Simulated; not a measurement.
# 4-layer 2H-CrTe2 (2H stacking) in a perpendicular field, part 2 of 2

What dipole does a perpendicular field induce in the 4-layer 2H-CrTe2 (2H stacking), and does the gap follow? A positive field points along +c.

Plane-wave DFT, LDA, built-in PAW (the session's first sound run).

So far, gap along the path (eV): step 3 (single point, field 0, start network) 0.472; step 5 (field -0.1 V/Å) 0.372; step 6 (field 0.2 V/Å) 0.254; step 7 (field -0.2 V/Å) 0.254; step 8 (field 0.35 V/Å) 0.128.

## (12) Response, atoms relaxed

This step: plane-wave DFT, LDA, built-in PAW; response to a field along the normal, atoms relaxed.

The same analysis on the two relaxed runs holds the ionic part too; their mesh is coarser, so small differences from the held value can come from that.

Numbers from this step:

* equivalent conductor thickness p/(ε₀AE): 24.96 Å

The dipole of the cell by applied field:

| applied field (V/Å) | dipole of the cell (e·Å) |
| --- | --- |
| -0.1000 | -0.138 |
| 0.1000 | 0.138 |

Local field over the applied field, running mean. From the potentials at -0.1 and 0.1 V/Å; running mean over 2.5 Å. Table of local field over applied field by z:

z (Å), local field over applied field and a bar:
```
        5      0.989 ##############################
        6      0.929 ############################
        7      0.705 #####################
        8      0.360 ###########
        9      0.052 #
       10      0.080 ##
       11      0.047 #
       12      0.019 
       13      0.094 ##
       14      0.135 ####
       15      0.112 ###
       16      0.016 
       17      0.057 #
       18      0.071 ##
       19      0.016 
       20      0.134 ####
       21      0.143 ####
       22      0.062 #
       23      0.031 
       24      0.025 
       25      0.063 #
       26      0.021 
       27      0.156 ####
       28      0.154 ####
       29      0.025 
       30      0.062 #
       31      0.019 
       32      0.046 #
       33      0.138 ####
       34      0.486 ##############
       35      0.828 #########################
       36      0.967 #############################
       37      0.996 ##############################
```

The induced electron density oscillates, so the rows of the table below give means over windows of 1 Å about each position, cut where the curve ends. Its first 14 maxima inside the range that stand out by 2 % of the span (Å: e/Å³ per V/Å): 7.5: 0.00278, 9.4: 0.00865, 10.4: 0.0138, 11.5: -0.00340, 12.7: 0.00605, 14.4: 4.7e-4, 16.2: 0.00633, 17.0: 0.0145, 18.3: -0.00335, 19.5: 0.00505, 21.2: 4.8e-4, 22.8: 0.00637, 23.8: 0.0150, 25.1: -0.00356. Its first 14 minima: 8.7: -0.00698, 9.8: 0.00370, 11.0: -0.0139, 12.0: -0.00737, 13.7: -3.7e-4, 15.3: -0.00496, 16.5: 0.00357, 17.8: -0.0150, 18.8: -0.00639, 20.4: -4.8e-4, 22.1: -0.00504, 23.2: 0.00335, 24.5: -0.0145, 25.4: -0.00632.

Electrons, planar mean, per unit field. Induced electron density against z; means over each step:

```csv
z (Å),induced electron density (e/Å³ per V/Å)
5,5.8e-5
6,4.2e-4
7,0.00185
8,5.2e-4
9,8.6e-4
10,0.00797
11,-0.00597
12,-0.00418
13,0.00274
14,1.5e-6
15,-0.00191
16,0.00312
17,0.00770
18,-0.00836
19,-0.00167
20,0.00106
21,1.6e-4
22,-0.00238
23,0.00470
24,0.00354
25,-0.00691
26,7.5e-4
27,6.6e-5
28,-7.9e-5
29,-0.00151
30,0.00651
31,-0.00222
32,-0.00611
33,0.00293
34,-0.00237
35,-0.00109
36,-1.9e-4
37,-3.2e-5
```

The induced dipole is that of a conductor 24.96 Å thick.

## (13) With spin-orbit coupling, k-mesh 12×12×1

This step: plane-wave DFT, PBE, fully relativistic PAW with spin-orbit coupling.

Heavy atoms split their bands by spin-orbit coupling, so this run uses fully relativistic files and two-component states.

File input.yaml:

```yaml
crystal:
  lattice:
    - [3.3925485536, 0.0, 0.0]
    - [-1.6962742768, 2.938033231, 0.0]
    - [0.0, 0.0, 41.5783447094]
  atoms:
    - { symbol: Te, position: [0.3333333333, 0.6666666667, 0.2164588336] }
    - { symbol: Cr, position: [0.0, 0.0, 0.2569349718] }
    - { symbol: Te, position: [0.3333333333, 0.6666666667, 0.2975059868] }
    - { symbol: Te, position: [0.0, 0.0, 0.3783817557] }
    - { symbol: Cr, position: [0.3333333333, 0.6666666667, 0.4189341826] }
    - { symbol: Te, position: [0.0, 0.0, 0.4594872018] }
    - { symbol: Te, position: [0.3333333333, 0.6666666667, 0.5405127982] }
    - { symbol: Cr, position: [0.0, 0.0, 0.5810658174] }
    - { symbol: Te, position: [0.3333333333, 0.6666666667, 0.6216182443] }
    - { symbol: Te, position: [0.0, 0.0, 0.7024940132] }
    - { symbol: Cr, position: [0.3333333333, 0.6666666667, 0.7430650282] }
    - { symbol: Te, position: [0.0, 0.0, 0.7835411664] }
kpoints:
  mp_grid: { grid: [12, 12, 1] }
  band_path: { path: [[0, 0, 0], [0.12, 0, 0]], npoints: 24 }
hamiltonian:
  xc: pbe
  pseudopotentials: { kind: paw_fr }
magnetization:
  noncollinear: true
  spin_orbit: true
scf:
  occupations: { method: fermi_dirac, width: 0.02585 }
  convergence: { dr2_threshold: 1.0e-09 }
efield:
  axis: 3
  dipole_correction: true
  ramp_position: 0.97
  ramp_width: 0.06
  amplitude: 0
output:
  write_potential: true
  write_density: true
  volumetric_format: npy
```

Started as:

```sh
dft run input.yaml --threads 4 --pin off --max-ram 12288MiB --backend cpu --events-out ev --progress --plain --runs-dir out
```

Elapsed: 17 min, on 4 threads of Arm Neoverse V1, shared host; peak memory 7.4 GiB.

Numbers from this step:

| Item | Value |
| --- | --- |
| dipole along the normal | 4.78e-5 e·Å |
| gap along the path | 2.111 eV |
| smallest direct gap along the path | 2.191 eV |
| gap, the smaller of path and mesh | 0.4745 eV |

Electronic bands along the path, in eV, zero at the Fermi level of the run, which the smearing sets inside the gap:

| point | band 181 | band 182 | band 183 | band 184 | band 185 | band 186 | band 187 | band 188 |
| --- | --- | --- | --- | --- | --- | --- | --- | --- |
| Γ | -0.27 | -0.27 | -0.23 | -0.23 | 2.62 | 2.62 | 2.63 | 2.63 |
| halfway | -0.28 | -0.28 | -0.26 | -0.26 | 2.44 | 2.44 | 2.44 | 2.44 |
| end | -0.34 | -0.34 | -0.31 | -0.31 | 1.88 | 1.88 | 1.90 | 1.90 |

The gap is 0.47 eV. The band edges sampled here don't span that gap, so no ionisation energy or affinity is read off.

## (14) With spin-orbit coupling, k-mesh 12×12×1, field 0.2 V/Å

The same in a field along the normal.

Edit input.yaml of step 13 so:

```diff
@@ -35,3 +35,3 @@
   ramp_width: 0.06
-  amplitude: 0
+  amplitude: 0.2
 output:
```

It took 19 min on 4 threads; peak memory 7.4 GiB.

Numbers from this step:

* dipole along the normal: 0.2743 e·Å
* gap along the path: 1.917 eV
* smallest direct gap along the path: 1.981 eV
* gap, the smaller of path and mesh: 0.2433 eV

The dipole is 0.274 e·Å, and the gap 0.243 eV.

## (15) Varying the input: hamiltonian.dispersion = "d4"

This step: plane-wave DFT, LDA, built-in PAW, but for the change named below.

A run with a changed input: it repeats the earlier run at 0.1 V/Å with hamiltonian.dispersion to d4.

Edit input.yaml of step 14 so:

```diff
@@ -19,13 +19,12 @@
 kpoints:
-  mp_grid: { grid: [12, 12, 1] }
-  band_path: { path: [[0, 0, 0], [0.12, 0, 0]], npoints: 24 }
+  mp_grid: { grid: [18, 18, 1] }
+  band_path:
+    path: [[0, 0, 0], [0.5, 0, 0], [0.33333333, 0.33333333, 0], [0, 0, 0]]
+    npoints: 16
 hamiltonian:
-  xc: pbe
-  pseudopotentials: { kind: paw_fr }
-magnetization:
-  noncollinear: true
-  spin_orbit: true
+  xc: lda
+  dispersion: d4
 scf:
   occupations: { method: fermi_dirac, width: 0.02585 }
-  convergence: { dr2_threshold: 1.0e-09 }
+  convergence: { dr2_threshold: 1.0e-10 }
 efield:
@@ -35,3 +34,3 @@
   ramp_width: 0.06
-  amplitude: 0.2
+  amplitude: 0.1
 output:
```

Elapsed: 3.4 min, on 4 threads; peak memory 2.3 GiB; 14 min of CPU time.

Numbers from this step:

* dipole along the normal: 0.1370 e·Å
* gap along the path: 0.3718 eV
* smallest direct gap along the path: 0.4366 eV
* gap, the smaller of path and mesh: 0.3718 eV

Electronic bands along the path, in eV, zero at the Fermi level of the run, which the smearing sets inside the gap:

```
  point  band 89  band 90  band 91  band 92  band 93  band 94  band 95  band 96
      Γ    -0.86    -0.35    -0.27    -0.20     2.94     2.94     2.99     2.99
halfway    -0.97    -0.91    -0.86    -0.80     0.71     0.82     0.91     1.00
      M    -0.84    -0.75    -0.67    -0.58     0.42     0.47     0.52     0.56
halfway    -0.66    -0.58    -0.51    -0.43     0.36     0.41     0.46     0.52
      K    -0.47    -0.41    -0.35    -0.26     0.17     0.22     0.27     0.33
halfway    -0.82    -0.77    -0.72    -0.66     0.48     0.60     0.73     0.86
      Γ    -0.86    -0.35    -0.27    -0.20     2.94     2.94     2.99     2.99
```

```csv
quantity,this run,earlier run,difference
dipole along the normal (e·Å),0.1370,0.1370,0
gap along the path (eV),0.3718,0.3718,0
smallest direct gap along the path (eV),0.4366,0.4366,0
```

Nothing in the table moves by 0.01 in its unit (for the dipole 0.5 % and 5e-5 e·Å).

## (16) A changed input

Another changed input: it repeats the earlier run at 0.1 V/Å with basis.ecutwfc to 350 eV and hamiltonian.xc from lda to revpbe.

Edit input.yaml of step 15 so:

```diff
@@ -24,4 +24,3 @@
 hamiltonian:
-  xc: lda
-  dispersion: d4
+  xc: revpbe
 scf:
@@ -39 +38,3 @@
   volumetric_format: npy
+basis:
+  ecutwfc: "350 eV"
```

It took 2.7 min on 4 threads; peak memory 1.8 GiB; 11 min of CPU time.

```
                               quantity  this run  earlier run  difference
          dipole along the normal (e·Å)    0.1368       0.1370     -2.5e-4
                gap along the path (eV)    0.3948       0.3718       0.023
smallest direct gap along the path (eV)    0.4417       0.4366      0.0050
```

What moves beyond 0.01 in its unit (for the dipole 0.5 % and 5e-5 e·Å): gap along the path (+0.0229 eV).

The change shows in the results, which are not taken further.

## (17) Outcome

| Property | Result |
| --- | --- |
| gap without field | 0.472 eV |
| ionisation energy, upper face | 4.96 eV |
| electron affinity, upper face | 4.49 eV |
| equivalent conductor thickness, atoms held | 24.9 Å |
| equivalent conductor thickness, atoms relaxed | 25.0 Å |

The induced dipole equals that of a perfect conductor 24.87 Å thick, while the outer atoms lie 23.58 Å apart; an out-of-plane ε follows only once a thickness t is chosen, by 1 − 1/ε = 24.87 Å / t. The gap goes from 0.47 eV to 0.13 eV at 0.35 V/Å. Letting the atoms follow the field adds 0.09 Å to the equivalent conductor thickness: the ionic part of the response. With the field reversed the gap is 0.25 eV at -0.2 V/Å. Semilocal functionals give gaps that are too small, and excitons are not included. The main runs have no spin polarisation; a magnetic state could lie lower and would change these results. The field series itself is without spin-orbit coupling.

[Logs are printed without paths, hosts, clocks, repeated set-up lines and the standing remarks that a program may print on its own settings, such as how far it seeks lower states.]

[Hosts, paths, dates, database ids (printed as entryN), source tags and the programs' standing remarks are cut or masked in the printed files.]

[Maps of the electrostatic potential energy from the program leave out the sawtooth potential of an applied field or a dipole correction, so their vacuum need not be flat; planar profiles and work functions include it.]
